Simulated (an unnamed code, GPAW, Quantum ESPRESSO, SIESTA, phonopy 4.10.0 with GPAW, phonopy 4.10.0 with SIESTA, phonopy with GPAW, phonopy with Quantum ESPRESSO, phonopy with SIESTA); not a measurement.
# RbVSe3 (Pm-3m): frozen phonons in the unit cell, part 2 of 3

Aim: the zone-centre modes of RbVSe3 (Pm-3m) from the forces on displaced atoms, in more than one program.

Quantum ESPRESSO 7.5; DFT LDA, scalar-relativistic, plane waves, PseudoDojo norm-conserving pseudopotentials (first level; the others are named where they enter).

So far, highest optical zone-centre mode (no LO-TO term) (cm⁻¹): step 5 (from forces to phonons, Quantum ESPRESSO LDA (own cell)) 216.

The structure was built from a prototype and need not be the compound's stable phase.

**7. Force constants by phonopy, GPAW LDA**

Level of this step: DFT LDA, scalar-relativistic, plane waves, GPAW PAW setups (phonopy 4.10.0 with GPAW).

phonons.py

```python
import numpy as np
import phonopy

ph = phonopy.load('phonopy_disp.yaml', produce_fc=False, is_nac=False)
f = np.load('forces.npy')
ph.forces = f - f.mean(axis=1, keepdims=True)
ph.produce_force_constants()
ph.symmetrize_force_constants()
ph.run_qpoints([[0, 0, 0]])
print('THz', np.round(ph.qpoints.frequencies[0], 3))
ph.set_irreps([0, 0, 0], degeneracy_tolerance=0.05)
ph.show_irreps()
```

The run is started by

```console
$ python phonons.py
```

The program printed:

```text
THz [-2.526 -2.526 -2.526 -0.     0.     0.     2.331  2.331  2.331  2.997
  2.997  2.997  6.409  6.409  6.409]

-------------------------------
  Irreducible representations
-------------------------------
q-point: [0. 0. 0.]
Point group: m-3m
Point group at q-point: m-3m

Original rotation matrices:

     1         2         3         4         5         6
 --------  --------  --------  --------  --------  --------
  1  0  0  -1  0  0   0 -1  0   0  1  0  -1  0  0   1  0  0
  0  1  0   0 -1  0   1  0  0  -1  0  0   0 -1  0   0  1  0
  0  0  1   0  0 -1   0  0  1   0  0 -1   0  0  1   0  0 -1

     7         8         9        10        11        12
 --------  --------  --------  --------  --------  --------
  0  1  0   0 -1  0   1  0  0  -1  0  0   0 -1  0   0  1  0
 -1  0  0   1  0  0   0 -1  0   0  1  0  -1  0  0   1  0  0
  0  0  1   0  0 -1   0  0 -1   0  0  1   0  0 -1   0  0  1

    13        14        15        16        17        18
 --------  --------  --------  --------  --------  --------
 -1  0  0   1  0  0   0  1  0   0 -1  0   0  0  1   0  0 -1
  0  1  0   0 -1  0   1  0  0  -1  0  0   1  0  0  -1  0  0
  0  0 -1   0  0  1   0  0 -1   0  0  1   0  1  0   0 -1  0

    19        20        21        22        23        24
 --------  --------  --------  --------  --------  --------
  0  0  1   0  0 -1   0  0  1   0  0 -1   0  0  1   0  0 -1
  0 -1  0   0  1  0  -1  0  0   1  0  0   0  1  0   0 -1  0
  1  0  0  -1  0  0   0 -1  0   0  1  0  -1  0  0   1  0  0

    25        26        27        28        29        30
 --------  --------  --------  --------  --------  --------
  0  0 -1   0  0  1   0  0 -1   0  0  1   0  0 -1   0  0  1
  1  0  0  -1  0  0   0 -1  0   0  1  0  -1  0  0   1  0  0
  0 -1  0   0  1  0  -1  0  0   1  0  0   0  1  0   0 -1  0

    31        32        33        34        35        36
 --------  --------  --------  --------  --------  --------
  0  0 -1   0  0  1   0  1  0   0 -1  0   1  0  0  -1  0  0
[...]
37        38        39        40        41        42
 --------  --------  --------  --------  --------  --------
[...]
43        44        45        46        47        48
 --------  --------  --------  --------  --------  --------
[...]
Transformation matrix:

 1.000  0.000  0.000
 0.000  1.000  0.000
 0.000  0.000  1.000

Rotation matrices after transformation matrix:

     E         i        C4        S4       C4^2       sgh
 --------  --------  --------  --------  --------  --------
[...]
C4        S4       C4^2       sgh       C2        sgd
 --------  --------  --------  --------  --------  --------
[...]
C4^2       sgh       C2        sgd       C3        S6
 --------  --------  --------  --------  --------  --------
[...]
C2        sgd       C3        S6        C4        S4
 --------  --------  --------  --------  --------  --------
[...]
C3        S6        C2        sgd       C3        S6
 --------  --------  --------  --------  --------  --------
[...]
C4        S4        C3        S6        C4        S4
 --------  --------  --------  --------  --------  --------
[...]
0  1  0   0 -1  0   0  0  1   0  0 -1   0  0  1   0  0 -1
  1  0  0  -1  0  0   1  0  0  -1  0  0   0 -1  0   0  1  0

    C3        S6        C2        sgd       C3        S6
 --------  --------  --------  --------  --------  --------
  0 -1  0   0  1  0  -1  0  0   1  0  0   0 -1  0   0  1  0
  0  0  1   0  0 -1   0  0  1   0  0 -1   0  0 -1   0  0  1
 -1  0  0   1  0  0   0  1  0   0 -1  0   1  0  0  -1  0  0

    C2        sgd       C3        S6        C4        S4
 --------  --------  --------  --------  --------  --------
 -1  0  0   1  0  0   0  1  0   0 -1  0   1  0  0  -1  0  0
  0  0 -1   0  0  1   0  0 -1   0  0  1   0  0 -1   0  0  1
  0 -1  0   0  1  0  -1  0  0   1  0  0   0  1  0   0 -1  0

Character table:

  1 (  -2.526): T1u
    ( 3,   0.0) ( 3, 180.0) ( 1,   0.0) ( 1, 180.0) ( 1, 180.0) ( 1,   0.0)
    ( 1,   0.0) ( 1, 180.0) ( 1, 180.0) ( 1,   0.0) ( 1, 180.0) ( 1,   0.0)
    ( 1, 180.0) ( 1,   0.0) ( 1, 180.0) ( 1,   0.0) ( 0,   0.0) ( 0,   0.0)
    ( 1, 180.0) ( 1,   0.0) ( 0,   0.0) ( 0,   0.0) ( 1,   0.0) ( 1, 180.0)
    ( 0,   0.0) ( 0,   0.0) ( 1, 180.0) ( 1,   0.0) ( 0,   0.0) ( 0,   0.0)
    ( 1,   0.0) ( 1, 180.0) ( 0,   0.0) ( 0,   0.0) ( 1,   0.0) ( 1, 180.0)
    ( 0,   0.0) ( 0,   0.0) ( 1, 180.0) ( 1,   0.0) ( 0,   0.0) ( 0,   0.0)
    ( 1, 180.0) ( 1,   0.0) ( 0,   0.0) ( 0,   0.0) ( 1,   0.0) ( 1, 180.0)

  4 (   0.000): T1u
    ( 3,   0.0) ( 3, 180.0) ( 1,   0.0) ( 1, 180.0) ( 1, 180.0) ( 1,   0.0)
    ( 1,   0.0) ( 1, 180.0) ( 1, 180.0) ( 1,   0.0) ( 1, 180.0) ( 1,   0.0)
    ( 1, 180.0) ( 1,   0.0) ( 1, 180.0) ( 1,   0.0) ( 0,   0.0) ( 0,   0.0)
    ( 1, 180.0) ( 1,   0.0) ( 0,   0.0) ( 0,   0.0) ( 1,   0.0) ( 1, 180.0)
    ( 0,   0.0) ( 0,   0.0) ( 1, 180.0) ( 1,   0.0) ( 0,   0.0) ( 0,   0.0)
    ( 1,   0.0) ( 1, 180.0) ( 0,   0.0) ( 0,   0.0) ( 1,   0.0) ( 1, 180.0)
    ( 0,   0.0) ( 0,   0.0) ( 1, 180.0) ( 1,   0.0) ( 0,   0.0) ( 0,   0.0)
    ( 1, 180.0) ( 1,   0.0) ( 0,   0.0) ( 0,   0.0) ( 1,   0.0) ( 1, 180.0)

  7 (   2.331): T2u
[...]
10 (   2.997): T1u
[...]
13 (   6.409): T1u
    ( 3,   0.0) ( 3, 180.0) ( 1,   0.0) ( 1, 180.0) ( 1, 180.0) ( 1,   0.0)
    ( 1,   0.0) ( 1, 180.0) ( 1, 180.0) ( 1,   0.0) ( 1, 180.0) ( 1,   0.0)
    ( 1, 180.0) ( 1,   0.0) ( 1, 180.0) ( 1,   0.0) ( 0,   0.0) ( 0,   0.0)
    ( 1, 180.0) ( 1,   0.0) ( 0,   0.0) ( 0,   0.0) ( 1,   0.0) ( 1, 180.0)
    ( 0,   0.0) ( 0,   0.0) ( 1, 180.0) ( 1,   0.0) ( 0,   0.0) ( 0,   0.0)
    ( 1,   0.0) ( 1, 180.0) ( 0,   0.0) ( 0,   0.0) ( 1,   0.0) ( 1, 180.0)
    ( 0,   0.0) ( 0,   0.0) ( 1, 180.0) ( 1,   0.0) ( 0,   0.0) ( 0,   0.0)
    ( 1, 180.0) ( 1,   0.0) ( 0,   0.0) ( 0,   0.0) ( 1,   0.0) ( 1, 180.0)
```

Worked out from the results:

```yaml
highest_optical_zone_centre_mode_no_lo_to_term: 213.8 cm⁻¹
lowest_optical_zone_centre_mode: -84.27 cm⁻¹
```

No LO-TO term; unit eigenvectors of the mass-weighted matrix. The modes at Γ (shares of kinetic energy by element, %) (negative means imaginary):

| mode | frequency (cm⁻¹) | symmetry | Rb % | V % | Se % |
| --- | --- | --- | --- | --- | --- |
| 1 | -84.3 | T1u | 2 | 72 | 26 |
| 2 | -84.3 | T1u | 2 | 72 | 26 |
| 3 | -84.3 | T1u | 2 | 72 | 26 |
| 4 | 0.0 | T1u | 23 | 14 | 63 |
| 5 | 0.0 | T1u | 23 | 14 | 63 |
| 6 | 0.0 | T1u | 23 | 14 | 63 |
| 7 | 77.7 | T2u | 0 | 0 | 100 |
| 8 | 77.7 | T2u | 0 | 0 | 100 |
| 9 | 77.7 | T2u | 0 | 0 | 100 |
| 10 | 100.0 | T1u | 75 | 0 | 25 |
| 11 | 100.0 | T1u | 75 | 0 | 25 |
| 12 | 100.0 | T1u | 75 | 0 | 25 |
| 13 | 213.8 | T1u | 0 | 14 | 85 |
| 14 | 213.8 | T1u | 0 | 14 | 85 |
| 15 | 213.8 | T1u | 0 | 14 | 85 |

The highest optical mode goes from 215.8 cm⁻¹ in the first level to 213.8 cm⁻¹ in the same cell.

**8. The two compared: Quantum ESPRESSO LDA PseudoDojo 78 (own cell) and GPAW LDA 600**

Both runs label their modes, so like is set beside like.

Numbers from this step:

```
root-mean-square difference : 2.08 cm⁻¹
largest difference          : 3.62 cm⁻¹
```

Optical modes, paired by symmetry label. Frequencies side by side, by row:

| q (reciprocal lattice) | mode | Quantum ESPRESSO LDA PseudoDojo 78 (own cell) (cm⁻¹) | GPAW LDA 600 (cm⁻¹) |
| --- | --- | --- | --- |
| 0 0 0 | 1 | -80.65 | -84.27 |
| 0 0 0 | 2 | -80.65 | -84.27 |
| 0 0 0 | 3 | -80.65 | -84.27 |
| 0 0 0 | 7 | 77.59 | 77.74 |
| 0 0 0 | 8 | 77.59 | 77.74 |
| 0 0 0 | 9 | 77.59 | 77.74 |
| 0 0 0 | 10 | 99.55 | 99.98 |
| 0 0 0 | 11 | 99.55 | 99.98 |
| 0 0 0 | 12 | 99.55 | 99.98 |
| 0 0 0 | 13 | 215.8 | 213.8 |
| 0 0 0 | 14 | 215.8 | 213.8 |
| 0 0 0 | 15 | 215.8 | 213.8 |

The largest difference on the solved modes is 3.6 cm⁻¹, 1.7 % of the first level's highest frequency, on a mode that goes from 81i to 84i cm⁻¹.

**9. Displaced cells, SIESTA LDA SZP**

Strictly confined atomic orbitals (SZP) keep the basis small; forces then carry an error of the basis and a ripple from the real-space grid.

This step: DFT LDA, numerical atomic orbitals (SZP), PseudoDojo norm-conserving pseudopotentials converted to PSML (SIESTA 5.4.2).

forces.py

```python
import os
import numpy as np
from ase.io import read, write
from ase.units import Rydberg
from ase.calculators.siesta import Siesta
from ase.calculators.siesta.parameters import Species
from glob import glob

def calculator(label):
    return Siesta(label='siesta', directory=label, command='mpirun -n 4 siesta < PREFIX.fdf > PREFIX.out', xc='PW92', basis_set='SZP',
                  energy_shift=0.002 * Rydberg, mesh_cutoff=800 * Rydberg, spin='non-polarized', pseudo_path=os.path.abspath('pseudo'), symlink_pseudos=True,
                  species=[Species(symbol=e, basis_set='SZP', pseudopotential=e + '.psml') for e in ['Rb', 'V', 'Se']],
                  fdf_arguments={'kgrid.MonkhorstPack': ['8 0 0 0.0', '0 8 0 0.0', '0 0 8 0.0'], 'SCF.DM.Tolerance': 1e-6, 'MaxSCFIterations': 200, 'SCF.MustConverge': True,
                                 'ElectronicTemperature': '0.1 eV', 'SCF.Mixer.Weight': 0.2, 'SCF.Mixer.History': 8, 'Diag.ParallelOverK': True,
                                 'Grid.CellSampling': ['0.5 0.5 0.0', '0.5 0.0 0.5', '0.0 0.5 0.5']})

forces = []
for name in sorted(glob('POSCAR-*')):
    atoms = read(name, format='vasp')
    atoms.calc = calculator(name.replace('POSCAR', 'disp'))
    forces.append(atoms.get_forces())
    print(name, 'energy', round(atoms.get_potential_energy(), 6), 'eV  largest force', round(float(abs(forces[-1]).max()), 5), 'eV/A', flush=True)
np.save('forces.npy', np.array(forces))
```

POSCAR

```
Rb V  Se
 1.0000000000000000
     4.8364358999999988    0.0000000000000000    0.0000000000000000
     0.0000000000000000    4.8364358999999988    0.0000000000000000
     0.0000000000000000    0.0000000000000000    4.8364358999999988
 Rb  V   Se 
   1   1   3
Direct
  0.0000000000000000  0.0000000000000000  0.0000000000000000
  0.5000000000000000  0.5000000000000000  0.5000000000000000
  0.5000000000000000  0.5000000000000000  0.0000000000000000
  0.5000000000000000  0.0000000000000000  0.5000000000000000
  0.0000000000000000  0.5000000000000000  0.5000000000000000
```

displace.py

```python
import phonopy
from phonopy.interface.calculator import read_crystal_structure, write_supercells_with_displacements

cell, info = read_crystal_structure('POSCAR', interface_mode='vasp')
ph = phonopy.Phonopy(cell, supercell_matrix=[1, 1, 1], primitive_matrix='P')
ph.generate_displacements(distance=0.03)
write_supercells_with_displacements('vasp', ph.supercell, ph.supercells_with_displacements)
ph.save('phonopy_disp.yaml')
print(len(ph.supercells_with_displacements), 'displaced supercells of', len(ph.supercell), 'atoms')
```

The run is started by

```console
$ python displace.py
$ python forces.py
```

The program printed:

```text
POSCAR-001 energy -12637.88241 eV  largest force 0.09601 eV/A
POSCAR-002 energy -12637.88232 eV  largest force 0.20152 eV/A
POSCAR-003 energy -12637.880059 eV  largest force 0.29174 eV/A
```

Numbers from this step:

```
net force left over, by displaced cell : 7.00e-5, 1.00e-5, 3.00e-5 eV/Å
```

The largest force components lie between 0.096 and 0.29 eV/Å.

**10. Force constants by phonopy, SIESTA LDA SZP**

phonons.py is that of step 7.

The run is started by

```console
$ python phonons.py
```

The program printed:

```text
THz [-1.401 -1.401 -1.401 -0.     0.     0.     2.763  2.763  2.763  3.575
  3.575  3.575  8.025  8.025  8.025]

-------------------------------
  Irreducible representations
-------------------------------
q-point: [0. 0. 0.]
Point group: m-3m
Point group at q-point: m-3m

Original rotation matrices:

     1         2         3         4         5         6
 --------  --------  --------  --------  --------  --------
  1  0  0  -1  0  0   0 -1  0   0  1  0  -1  0  0   1  0  0
  0  1  0   0 -1  0   1  0  0  -1  0  0   0 -1  0   0  1  0
  0  0  1   0  0 -1   0  0  1   0  0 -1   0  0  1   0  0 -1

     7         8         9        10        11        12
 --------  --------  --------  --------  --------  --------
[...]
13        14        15        16        17        18
 --------  --------  --------  --------  --------  --------
[...]
37        38        39        40        41        42
[...]
43        44        45        46        47        48
[...]
Transformation matrix:

 1.000  0.000  0.000
 0.000  1.000  0.000
[...]
C2        sgd       C3        S6        C4        S4
[...]
C3        S6        C2        sgd       C3        S6
[...]
C4        S4        C3        S6        C4        S4
[...]
C3        S6        C2        sgd       C3        S6
 --------  --------  --------  --------  --------  --------
[...]
C2        sgd       C3        S6        C4        S4
 --------  --------  --------  --------  --------  --------
[...]
0  0 -1   0  0  1   0  0 -1   0  0  1   0  0 -1   0  0  1
  0 -1  0   0  1  0  -1  0  0   1  0  0   0  1  0   0 -1  0

Character table:

  1 (  -1.401): T1u
    ( 3,   0.0) ( 3, 180.0) ( 1,   0.0) ( 1, 180.0) ( 1, 180.0) ( 1,   0.0)
    ( 1,   0.0) ( 1, 180.0) ( 1, 180.0) ( 1,   0.0) ( 1, 180.0) ( 1,   0.0)
    ( 1, 180.0) ( 1,   0.0) ( 1, 180.0) ( 1,   0.0) ( 0,   0.0) ( 0,   0.0)
[...]
4 (  -0.000): T1u
[...]
7 (   2.763): T2u
[...]
10 (   3.575): T1u
[...]
13 (   8.025): T1u
[...]
( 0,   0.0) ( 0,   0.0) ( 1, 180.0) ( 1,   0.0) ( 0,   0.0) ( 0,   0.0)
    ( 1, 180.0) ( 1,   0.0) ( 0,   0.0) ( 0,   0.0) ( 1,   0.0) ( 1, 180.0)
```

Numbers from this step:

```
highest optical zone-centre mode (no LO-TO term) : 267.7 cm⁻¹
lowest optical zone-centre mode                  : -46.72 cm⁻¹
```

No LO-TO term; unit eigenvectors of the mass-weighted matrix. The modes at Γ (shares of kinetic energy by element, %) (negative means imaginary):

| mode | frequency (cm⁻¹) | symmetry | Rb % | V % | Se % |
| --- | --- | --- | --- | --- | --- |
| 1 | -46.7 | T1u | 6 | 63 | 32 |
| 2 | -46.7 | T1u | 6 | 63 | 32 |
| 3 | -46.7 | T1u | 6 | 63 | 32 |
| 4 | 0.0 | T1u | 23 | 14 | 63 |
| 5 | 0.0 | T1u | 23 | 14 | 63 |
| 6 | 0.0 | T1u | 23 | 14 | 63 |
| 7 | 92.2 | T2u | 0 | 0 | 100 |
| 8 | 92.2 | T2u | 0 | 0 | 100 |
| 9 | 92.2 | T2u | 0 | 0 | 100 |
| 10 | 119.2 | T1u | 71 | 0 | 29 |
| 11 | 119.2 | T1u | 71 | 0 | 29 |
| 12 | 119.2 | T1u | 71 | 0 | 29 |
| 13 | 267.7 | T1u | 0 | 24 | 76 |
| 14 | 267.7 | T1u | 0 | 24 | 76 |
| 15 | 267.7 | T1u | 0 | 24 | 76 |

Displacements in mode 3 (-46.7 cm⁻¹), the largest set to 1:
```
Rb1  0.00 -0.23  0.16
V2   0.00  1.00 -0.68
Se3  0.00 -0.34 -0.20
Se4  0.00  0.30  0.24
Se5  0.00 -0.34  0.24
```

Displacements in mode 13 (267.7 cm⁻¹), the largest set to 1:
```
Rb1  0.00  0.05 -0.03
V2   0.00 -0.75  0.40
Se3  0.00 -0.29 -0.54
Se4  0.00  1.00  0.15
Se5  0.00 -0.29  0.15
```

The highest optical mode goes from 216 cm⁻¹ in the first level to 268 cm⁻¹ in the same cell.

**11. The two compared: Quantum ESPRESSO LDA PseudoDojo 78 (own cell) and SIESTA LDA SZP**

Numbers from this step:

```yaml
root_mean_square_difference: 33.34 cm⁻¹
largest_difference: 51.92 cm⁻¹
```

Optical modes, paired by symmetry label. Frequencies side by side, by row:

| q (reciprocal lattice) | mode | Quantum ESPRESSO LDA PseudoDojo 78 (own cell) (cm⁻¹) | SIESTA LDA SZP (cm⁻¹) |
| --- | --- | --- | --- |
| 0 0 0 | 1 | -80.65 | -46.72 |
| 0 0 0 | 2 | -80.65 | -46.72 |
| 0 0 0 | 3 | -80.65 | -46.72 |
| 0 0 0 | 7 | 77.59 | 92.18 |
| 0 0 0 | 8 | 77.59 | 92.18 |
| 0 0 0 | 9 | 77.59 | 92.18 |
| 0 0 0 | 10 | 99.55 | 119.2 |
| 0 0 0 | 11 | 99.55 | 119.2 |
| 0 0 0 | 12 | 99.55 | 119.2 |
| 0 0 0 | 13 | 215.8 | 267.7 |
| 0 0 0 | 14 | 215.8 | 267.7 |
| 0 0 0 | 15 | 215.8 | 267.7 |

The largest difference on the solved modes is 51.9 cm⁻¹, 24 % of the first level's highest frequency, on a mode that goes from 216 to 268 cm⁻¹.

(Continued in part 3 of 3.)

[Host names and launcher messages were left out of these logs when they were recorded.]

[Logs are printed without paths, hosts, clocks, repeated set-up lines and the standing remarks that a program may print on its own settings, such as how far it seeks lower states.]

[Hosts, paths, dates, database ids (printed as entryN), source tags and the programs' standing remarks are cut or masked in the printed files.]
